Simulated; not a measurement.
# AlP(100) slab, H on both faces (144 atoms): support functions against a reference

Aim: test how closely localised support functions follow the reference on AlP(100) slab, H on both faces (144 atoms), and at what cost. A setting counts as converged where the r.m.s. difference of forces stays under 1 % of the r.m.s. force.

Calculated with an electronic-structure code; Kohn-Sham DFT, PBE, PAW (set soft_2), plane waves.

## (1) Set-up

The cell holds 144 atoms: 54 Al, 54 P and 36 H. Cell: a = 11.589 Å, b = 11.589 Å, c = 26.755 Å, α = 90.0°, β = 90.0°, γ = 90.0°. It derives from AlP (zinc-blende). Zinc-blende AlP (a = 5.463 Å), (100) slab of 12 atomic planes, 3 x 3 surface cells, H on the broken bonds of both faces, 10 Å of vacuum; displaced by a Gaussian of 0.02 Å. Regions: slab, 108 atoms (54 Al and 54 P); hydrogen, 36 atoms (36 H). Vacuum lies along c.

Before any run, some limits are plain. Caps of real hydrogen don't mimic the fractional bonds of a polar compound, so surface states and strained caps may belong to the model. Beside vacuum, support functions can miss their usual error bounds without a warning. The Brillouin zone is sampled at Γ only, in a cell whose shortest periodic width is 12 Å.

## (2) Plane-wave single point

This run is the reference for what follows, at a cutoff of 420 eV.

input.yaml

```yaml
crystal:
  lattice:
    - [11.58877, 0.0, 0.0]
    - [0.0, 11.58877, 0.0]
    - [0.0, 0.0, 26.7553]
  atoms:
    - { symbol: Al, position: [0.26542, 0.16781, 0.26768] }
    - { symbol: P, position: [0.26796, 0.33433, 0.21926] }
    - { symbol: Al, position: [0.10083, 0.33669, 0.37073] }
    - { symbol: P, position: [0.10318, 0.16805, 0.31969] }
    - { symbol: Al, position: [0.26675, 0.16846, 0.47174] }
    - { symbol: P, position: [0.26358, 0.33514, 0.42189] }
    - { symbol: Al, position: [0.10008, 0.33338, 0.57539] }
    - { symbol: P, position: [0.09837, 0.16726, 0.52342] }
    - { symbol: Al, position: [0.26592, 0.16661, 0.67598] }
    - { symbol: P, position: [0.26851, 0.33673, 0.62595] }
    - { symbol: Al, position: [0.10175, 0.00063, 0.78042] }
    - { symbol: P, position: [0.10453, 0.17098, 0.72821] }
    - { symbol: Al, position: [0.26701, 0.5019, 0.26839] }
    - { symbol: P, position: [0.26378, 0.66698, 0.21675] }
    - { symbol: Al, position: [0.10155, 0.66681, 0.36931] }
    - { symbol: P, position: [0.10161, 0.50262, 0.32034] }
    - { symbol: Al, position: [0.26747, 0.49892, 0.47256] }
    - { symbol: P, position: [0.26664, 0.66512, 0.42037] }
    - { symbol: Al, position: [0.10172, 0.66554, 0.57549] }
    - { symbol: P, position: [0.10191, 0.50246, 0.52369] }
    - { symbol: Al, position: [0.26679, 0.50036, 0.67699] }
    - { symbol: P, position: [0.26701, 0.66792, 0.62682] }
    - { symbol: Al, position: [0.10104, 0.33355, 0.78027] }
    - { symbol: P, position: [0.09711, 0.50277, 0.72702] }
    - { symbol: Al, position: [0.26736, 0.83509, 0.26781] }
    - { symbol: P, position: [0.26953, 0.99923, 0.21774] }
    - { symbol: Al, position: [0.10031, 0.00203, 0.37036] }
    - { symbol: P, position: [0.10022, 0.83024, 0.32017] }
    - { symbol: Al, position: [0.26509, 0.83339, 0.47236] }
    - { symbol: P, position: [0.26338, 0.00248, 0.42162] }
    - { symbol: Al, position: [0.09998, 0.99739, 0.57455] }
    - { symbol: P, position: [0.09891, 0.83329, 0.52326] }
    [... 106 atom lines left out ...]
    - { symbol: H, position: [0.6558, 0.33365, 0.81182] }
    - { symbol: H, position: [0.88135, 0.33666, 0.81457] }
    - { symbol: H, position: [0.83389, 2.0e-05, 0.18668] }
    - { symbol: H, position: [0.03269, 0.00055, 0.18686] }
    - { symbol: H, position: [0.87887, 0.66823, 0.81401] }
    - { symbol: H, position: [0.6574, 0.66616, 0.81341] }
kpoints:
  mp_grid: { grid: [1, 1, 1] }
hamiltonian:
  xc: pbe
scf:
  occupations: { method: fermi_dirac, width: 0.025 }
output:
  forces: true
  populations: true
  dos:
    method: { smearing: { sigma: 0.15 } }
    de: 0.1
    projected:
      site_lists:
        Al: [Al]
        H: [H]
        P: [P]
        hydrogen: [108, 109, 110, 111, 112, 113, 114, 115, 116, 117, 118, 119, 120, 121, 122, 123, 124, 125, 126, 127, 128, 129, 130, 131, 132, 133, 134, 135, 136, 137, 138, 139, 140, 141, 142, 143]
  eigenvalues: true
  write_density: true
  write_potential: true
  volumetric_format: npy
  elf: true
```

Run with:

```
dft run input.yaml --threads 4 --pin off --max-ram 8192MiB --backend cpu --events-out ev --progress --plain --runs-dir out
```

Numbers of over 12 decimals in the logs are rounded to 6 here.

The program printed:

```text
Engine: dft, aarch64-unknown-linux-gnu
Pseudopotentials: kind: paw
Pseudopotential: Al, paw, valence charge 3, recommended cutoff 420 eV (normal), Al.paw
Pseudopotential: P, paw, valence charge 5, recommended cutoff 420 eV (normal), P.paw
Pseudopotential: H, paw, valence charge 1, recommended cutoff 420 eV (normal), H.paw
[... 5 lines on functional and potentials left out ...]
Crystal: 144 atoms, lattice volume = 3593.226 Å³
Basis set: ecut = 420 eV, 70409 PW (Γ), exchange–correlation on 160×160×360 points (8 copies of the dense FFT grid, shifted against one another)
Bands: 378, of which v1, the nominal top of the filled ones, is band 234 counted from 1 (233 counted from 0)
Symmetry: 1 space group operations
Space group: P1 (ITA 1), of the structure as read, at distance tolerance 1.5e-4 Å
k-points: 1
[... 7 lines on functional and potentials left out ...]
Initial density: superposition of atomic densities (neutral atoms: chi_scale 0, normalization atom), corrected by the library's trained network
Initial wavefunctions: pseudopotential atomic-orbital guess
Functional: x = pbe(κ = 0.804, μ = 0.219515), c = pbe(β = 0.066725)
SCF iter   1: F=—  HF=-70440.231132 eV  |F-HF|=—  |Δ(HF+E_count)|=         —  Δρ=7.79e-3  dr2=7.08e1  ethr=1.77e-3  ⟨swp⟩=8.0  Hψ=2084  notcnv=0  defer=105
preconditioner: auto → Resta (q_TF=auto, 1.942 Å⁻¹)  ε∞=3.4  [insulator: Δε(μ)=0.488 eV  Ē_g=8.718 eV  σ=0.025 eV  W_gap=1.00  n_scr=428 (ndim 8)  ℏωp=13.4 eV  f_vac=0.292  D(μ)=0.01/eV (n_scr^D=0)  ε∞_Penn≈3.4  vacuum switching on, ρ_ref=5.5e-3 e/Å³]
SCF iter   2: F=—  HF=-70473.742964 eV  |F-HF|=—  |Δ(HF+E_count)|=    3.35e1  Δρ=3.59e-2  dr2=2.61e3  ethr=1.77e-3  ⟨swp⟩=3.0  Hψ=522  notcnv=0  defer=134  recentre
preconditioner: auto → LDOS  [metal: Δε(μ)=0.024 eV  Ē_g=8.572 eV  σ=0.025 eV  W_gap=0.23  n_scr=428 (ndim 8)  ℏωp=13.4 eV  f_vac=0.293  D(μ)=67.05/eV (n_scr^D=378)  β→1.0]
SCF iter   3: F=—  HF=-70438.540813 eV  |F-HF|=—  |Δ(HF+E_count)|=    3.52e1  Δρ=6.04e-3  dr2=5.23e1  ethr=1.77e-3  ⟨swp⟩=3.0  Hψ=554  notcnv=0  defer=101
SCF iter   4: F=—  HF=-70437.165820 eV  |F-HF|=—  |Δ(HF+E_count)|=    1.37e0  Δρ=7.17e-3  dr2=1.64e1  ethr=1.77e-3  ⟨swp⟩=1.0  Hψ=435  notcnv=0  defer=113
SCF iter   5: F=—  HF=-70437.309549 eV  |F-HF|=—  |Δ(HF+E_count)|=   1.44e-1  Δρ=3.10e-3  dr2=1.30e1  ethr=1.77e-3  ⟨swp⟩=2.0  Hψ=443  notcnv=0  defer=105
SCF iter   6: F=—  HF=-70437.234509 eV  |F-HF|=—  |Δ(HF+E_count)|=   7.50e-2  Δρ=3.26e-3  dr2=1.26e1  ethr=1.77e-3  ⟨swp⟩=1.0  Hψ=268  notcnv=0  defer=105
SCF iter   7: F=—  HF=-70437.058183 eV  |F-HF|=—  |Δ(HF+E_count)|=   1.76e-1  Δρ=3.52e-3  dr2=1.16e1  ethr=1.77e-3  ⟨swp⟩=1.0  Hψ=268  notcnv=0  defer=105
SCF iter   8: F=—  HF=-70436.726778 eV  |F-HF|=—  |Δ(HF+E_count)|=   3.31e-1  Δρ=1.34e-3  dr2=3.01e-1  ethr=1.77e-3  ⟨swp⟩=1.0  Hψ=435  notcnv=0  defer=110
SCF iter   9: F=—  HF=-70436.731998 eV  |F-HF|=—  |Δ(HF+E_count)|=   5.22e-3  Δρ=1.44e-3  dr2=2.52e0  ethr=6.43e-5  ⟨swp⟩=1.0  Hψ=255  notcnv=0  defer=123
SCF iter  10: F=—  HF=-70436.715241 eV  |F-HF|=—  |Δ(HF+E_count)|=   1.68e-2  Δρ=1.08e-3  dr2=1.25e0  ethr=6.43e-5  ⟨swp⟩=1.0  Hψ=255  notcnv=0  defer=123
[...]
SCF iter  20: F=—  HF=-70436.706634 eV  |F-HF|=—  |Δ(HF+E_count)|=   2.09e-4  Δρ=1.97e-5  dr2=3.40e-5  ethr=1.87e-8  ⟨swp⟩=3.0  Hψ=451  notcnv=0  defer=114
SCF iter  21: F=—  HF=-70436.706633 eV  |F-HF|=—  |Δ(HF+E_count)|=   2.86e-7  Δρ=1.43e-5  dr2=2.32e-5  ethr=7.26e-9  ⟨swp⟩=2.0  Hψ=274  notcnv=0  defer=114
SCF iter  22: F=—  HF=-70436.706633 eV  |F-HF|=—  |Δ(HF+E_count)|=   2.28e-9  Δρ=1.10e-5  dr2=1.48e-5  ethr=4.96e-9  ⟨swp⟩=1.0  Hψ=264  notcnv=0  defer=114
SCF iter  23: F=—  HF=-70436.706633 eV  |F-HF|=—  |Δ(HF+E_count)|=   4.29e-8  Δρ=8.18e-6  dr2=6.65e-6  ethr=3.16e-9  ⟨swp⟩=3.0  Hψ=433  notcnv=0  defer=114
SCF iter  24: F=—  HF=-70436.706633 eV  |F-HF|=—  |Δ(HF+E_count)|=   3.44e-7  Δρ=5.41e-6  dr2=3.04e-6  ethr=1.42e-9  ⟨swp⟩=2.0  Hψ=313  notcnv=0  defer=114
SCF iter  25: F=—  HF=-70436.706633 eV  |F-HF|=—  |Δ(HF+E_count)|=   8.50e-8  Δρ=3.88e-6  dr2=1.56e-6  ethr=6.49e-10  ⟨swp⟩=2.0  Hψ=311  notcnv=0  defer=114
SCF iter  26: F=—  HF=-70436.706633 eV  |F-HF|=—  |Δ(HF+E_count)|=   1.15e-7  Δρ=2.38e-6  dr2=4.81e-7  ethr=3.34e-10  ⟨swp⟩=2.0  Hψ=368  notcnv=0  defer=114
SCF iter  27: F=—  HF=-70436.706633 eV  |F-HF|=—  |Δ(HF+E_count)|=   3.84e-9  Δρ=1.97e-6  dr2=3.24e-7  ethr=1.03e-10  ⟨swp⟩=2.0  Hψ=362  notcnv=0  defer=114
SCF iter  28: F=—  HF=-70436.706633 eV  |F-HF|=—  |Δ(HF+E_count)|=   1.91e-9  Δρ=1.59e-6  dr2=1.88e-7  ethr=6.92e-11  ⟨swp⟩=2.0  Hψ=391  notcnv=0  defer=114
SCF iter  29: F=-70436.706633 eV  HF=-70436.706633 eV  |F-HF|=5.00e-8  |Δ(HF+E_count)|=   4.32e-9  Δρ=1.21e-6  dr2=9.86e-8  ethr=2.14e-11  ⟨swp⟩=26.0  Hψ=4447  notcnv=0
SCF 1 converged in 29 iterations: F = -70436.706633 eV  dr2 = 9.86e-8
  greatest PAW one-centre occupation: 0.780 electrons in one spin orbital (limit 2), on the P atom at site 15 (counted from 0), in its partial waves of l = 0
WARN: The output density's exchange-correlation potential varies sharply where the density is thin. Do not read a vacuum level from v_tot or v_xc, or from such a field of the output density. On a cell that repeats whose density bears no net charge and no dipole along the vacuum's axis use v_es (v_loc + v_h of the components); [...]
SCF converged after 29 iterations
Free energy (F): -70436.706633 eV
Harris-Foulkes:  -70436.706633 eV  (|F-HF|=5.00e-8)
Internal energy: -70436.518211 eV  (E = F + TS)
E sigma→0 (E₀):  -70436.612422 eV
Entropy (-TS):   -0.188422 eV (-1.308 meV/atom)
Fermi energy:    3.231267 eV
--- Per-component energies (eV) ---
  E_band       = -1461.652920
  E_kinetic    = 5586.923589
  E_local      = -80607.143510  (includes V_loc(G=0)·N_el)
  E_nonlocal   = 2471.348510
  E_hartree    = 38502.218613
  E_xc         = -5805.207118
  E_vxc        = -5277.243177  (∫ρ·V_xc dr)
  E_paw        = -56015.604704  (= ΣΔE_a)
  E_vpaw       = -639.933483  (= ΣTr[D̂ρ^β])
  E_aug_tail   = -0.043695  (compensation charges beyond the density's cutoff)
  E_ewald      = 25430.990105
  E_smearing   = -0.188422  (= −TS)
  E_closure    = 0.000000  (closes the sum)
  Σ components = -70436.706633   (vs F -70436.706633, Δ=0.00e0)
--- Forces (eV/Å), atoms counted from 1 ---
  atom   1  Al     0.48076277    -0.24395244     0.70906415
  atom   2  P     -0.45884699     0.11157904     0.41651779
  atom   3  Al    -0.35079430    -0.20324105     0.24369643
  atom   4  P     -0.46720916     0.12629537    -0.64221756
  atom   5  Al    -0.15716355    -0.06405558     0.52513721
  atom   6  P      0.44848078    -0.11349714    -0.45714788
  atom   7  Al     0.18067250     0.13776493    -0.05015455
  atom   8  P      0.29018442    -0.10796899    -0.08075866
  atom   9  Al     0.15637272     0.02293212     0.00809363
  atom  10  P     -0.12379982    -0.45450144    -0.36281379
  atom  11  Al    -0.57084794     0.17345850    -1.29863617
  atom  12  P     -0.59335279    -0.50944653    -0.10609265
  atom  13  Al    -0.02137781    -0.00565918     0.57789790
  atom  14  P      1.25239627     0.09612292     1.61048973
[...]
atom 143  H     -0.03036613     0.02370276     0.16751235
  atom 144  H     -0.36280965     0.00894092     0.62892336
  max |Σ_I F_I| component: 1.96e-4 eV/Å
--- Band table (eV) ---
  k-point 0: bands = ["-11.5771", "-11.2449", "-11.1506", "-11.0039", [... 362 levels ...], "7.0436", "7.0687", "7.1820", "7.1948", "7.3429", "7.3674", "7.3723", "7.3910", "7.3946", "7.4099", "7.4153", "7.4212"]
--- Löwdin populations: 144 sites ---
  site symbol       q [e]
     0     Al      2.6593
     1      P      4.9282
     2     Al      2.6054
[...]
143      H      1.1248
  spilling = 0.010031 (of n_electrons = 468.000000)
```

Wall time 77 s (4 threads of Arm Neoverse V2, shared host); peak memory 3.9 GiB; 5 min of CPU time.

The column dr2 measures how far the density is from self-consistency, as an energy; F and HF (Harris–Foulkes) agree once it is small.

The program notes that the exchange-correlation potential is rough where the density is thin.

The run gave:

- free energy: -70436.7066 eV
- free energy per atom: -489.1438 eV/atom
- SCF cycles: 29
- r.m.s. force component: 0.4001 eV/Å
- longest force: 2.042 eV/Å
- Fermi energy: 3.231 eV
- levels partly filled by over 2 per cent: 8
- spilling of the projection: 0.01003

The r.m.s. force component of 0.40 eV/Å sets the scale for the differences below.

## (3) Support functions medium

With localised support functions most steps grow linearly with size, though the diagonalisation grows faster unless the density matrix is cut; this run measures error and cost at this size.

This step: Kohn-Sham DFT, PBE, PAW (set soft_2), localised support functions (medium).

input.yaml, the sections that differ from step 2:

```yaml
scf:
  occupations: { method: fermi_dirac, width: 0.025 }
  eigensolver: { kind: { support_functions: { accuracy: medium } } }
  mixing: { beta: 0.2 }
  max_iter: 150
output:
  forces: true
# crystal, kpoints, hamiltonian: as in step 2
```

The program printed:

```text
Warning: scf.eigensolver.kind.support_functions: disabling space-group detection — the functions' gradient is summed over unrotated k-points, so no spatial operation reduces the k-mesh or symmetrises the density; time reversal is kept, so that k and −k are solved as one point where they differ and the mesh holds both, and exact exchange and, on two spinor components, a DFT+U term hold to it where the run has them: [...]
settings of this run that can trade accuracy for cost: scf.eigensolver.kind.support_functions [...]
[...]
Crystal: 144 atoms, lattice volume = 3593.226 Å³
Basis set: ecut = 420 eV, 70409 PW (Γ), exchange–correlation on 160×160×360 points (8 copies of the dense FFT grid, shifted against one another)
Bands: 281, of which v1, the nominal top of the filled ones, is band 234 counted from 1 (233 counted from 0)
Symmetry: 1 space group operations
k-points: 1
[...]
SCF iter   1: F=—  HF=-70414.501839 eV  |F-HF|=—  |Δ(HF+E_count)|=         —  Δρ=4.15e-2  dr2=1.48e2  ethr=1.00e-1
[...]
SCF iter  40: F=—  HF=-70436.838094 eV  |F-HF|=—  |Δ(HF+E_count)|=   2.04e-6  Δρ=5.25e-6  dr2=3.41e-6  ethr=1.14e-9  κ⁻¹=3.3e-7(r=7)
SCF iter  41: F=-70436.838093 eV  HF=-70436.838095 eV  |F-HF|=1.49e-6  |Δ(HF+E_count)|=   4.38e-7  Δρ=3.22e-6  dr2=2.19e-6  ethr=7.29e-10
SCF 1 converged in 41 iterations: F = -70436.850320 eV  dr2 = 2.19e-6
[...]
SCF converged after 41 iterations
Stability not checked: this state was not tested for a lower state beside it, because the mixer in use, unlike msr1, does not test its closes by its own steps (another_mixer; see scf.mixing.algorithm and scf.lower_state_search)
Free energy (F): -70436.850320 eV
[...]
Internal energy: -70436.662102 eV  (E = F + TS)
E sigma→0 (E₀):  -70436.756211 eV
Entropy (-TS):   -0.188218 eV (-1.307 meV/atom)
Fermi energy:    3.230998 eV
[...]
Σ components = -70436.850320   (vs F -70436.850320, Δ=0.00e0)
--- Forces (eV/Å), atoms counted from 1 ---
  atom   1  Al     0.48108572    -0.24397829     0.70908341
  atom   2  P     -0.45817703     0.11143523     0.41128907
  atom   3  Al    -0.35068416    -0.20294948     0.24375946
  atom   4  P     -0.46718262     0.12634841    -0.64232009
[...]
atom 144  H     -0.36170187     0.00896950     0.62771445
  max |Σ_I F_I| component: 9.20e-3 eV/Å
--- Band table (eV) ---
[...]
guard bands above this table: 37 of the run's 281 bands (output.publish_guard_bands: true publishes all)
[...]
```

Run time: 4.3 min. Hardware: 4 threads; peak memory 4.4 GiB.

The program notes that the band table was not solved further than the SCF left it and it switched symmetry off.

Keys that differ from the reference: support_functions.accuracy = "medium", scf.max_iter = 150 and scf.mixing.beta = 0.2.

Forces differ from the reference by 1.2 meV/Å r.m.s., 0.30 % of their size, within a tolerance of 1 %; the energy by -1.00 meV/atom. It took 4.3 min and 41 cycles; the reference's time can't be set against it, since the two runs asked for unlike analyses. The two runs also began from different starting densities, which bears on cycles and time.

## (4) Support functions low

With localised support functions most steps grow linearly with size, though the diagonalisation grows faster unless the density matrix is cut; this run measures error and cost at this size.

This step: Kohn-Sham DFT, PBE, PAW (set soft_2), localised support functions (low).

input.yaml, the sections that differ from step 3:

```yaml
scf:
  occupations: { method: fermi_dirac, width: 0.025 }
  eigensolver: { kind: { support_functions: { accuracy: low } } }
  mixing: { beta: 0.2 }
  max_iter: 150
# crystal, kpoints, hamiltonian, output: as in step 3
```

The program printed:

```text
[...]
Crystal: 144 atoms, lattice volume = 3593.226 Å³
Basis set: ecut = 420 eV, 70409 PW (Γ), exchange–correlation on 160×160×360 points (8 copies of the dense FFT grid, shifted against one another)
Bands: 281, of which v1, the nominal top of the filled ones, is band 234 counted from 1 (233 counted from 0)
Symmetry: 1 space group operations
k-points: 1
[...]
SCF iter   1: F=—  HF=-70414.501869 eV  |F-HF|=—  |Δ(HF+E_count)|=         —  Δρ=4.15e-2  dr2=1.48e2  ethr=1.00e-1
[...]
SCF iter  38: F=—  HF=-70436.837506 eV  |F-HF|=—  |Δ(HF+E_count)|=   4.32e-4  Δρ=2.10e-5  dr2=5.50e-5  ethr=1.47e-7  κ⁻¹=2.7e-7(r=7)
SCF iter  39: F=-70436.837874 eV  HF=-70436.837877 eV  |F-HF|=2.91e-6  |Δ(HF+E_count)|=   3.70e-4  Δρ=1.45e-5  dr2=1.34e-5  ethr=1.17e-8
SCF 1 converged in 39 iterations: F = -70436.850316 eV  dr2 = 1.34e-5
[...]
SCF converged after 39 iterations
[...]
Free energy (F): -70436.850316 eV
[...]
Internal energy: -70436.662087 eV  (E = F + TS)
E sigma→0 (E₀):  -70436.756202 eV
Entropy (-TS):   -0.188229 eV (-1.307 meV/atom)
Fermi energy:    3.231473 eV
[...]
Σ components = -70436.850316   (vs F -70436.850316, Δ=0.00e0)
--- Forces (eV/Å), atoms counted from 1 ---
  atom   1  Al     0.48110196    -0.24383537     0.70901979
  atom   2  P     -0.45824718     0.11155406     0.41260424
  atom   3  Al    -0.35064497    -0.20298787     0.24360481
  atom   4  P     -0.46722148     0.12637503    -0.64215527
[...]
atom 144  H     -0.36073158     0.00897454     0.62733395
  max |Σ_I F_I| component: 9.17e-3 eV/Å
--- Band table (eV) ---
[...]
```

Wall time 4.3 min (4 threads); peak memory 4.3 GiB; 17 min of CPU time.

Keys that differ from the reference: support_functions.accuracy = "low", scf.max_iter = 150 and scf.mixing.beta = 0.2.

Forces differ from the reference by 1.1 meV/Å r.m.s., 0.27 % of their size, well within a tolerance of 1 %; the energy by -1.00 meV/atom. It took 4.3 min and 39 cycles; the reference's time can't be set against it, since the two runs asked for unlike analyses. The two runs also began from different starting densities, which bears on cycles and time.

(Continued in part 2 of 3.)

[Logs are printed without paths, hosts, clocks, repeated set-up lines and the standing remarks that a program may print on its own settings, such as how far it seeks lower states.]

[Hosts, paths, dates, database ids (printed as entryN), source tags and the programs' standing remarks are cut or masked in the printed files.]
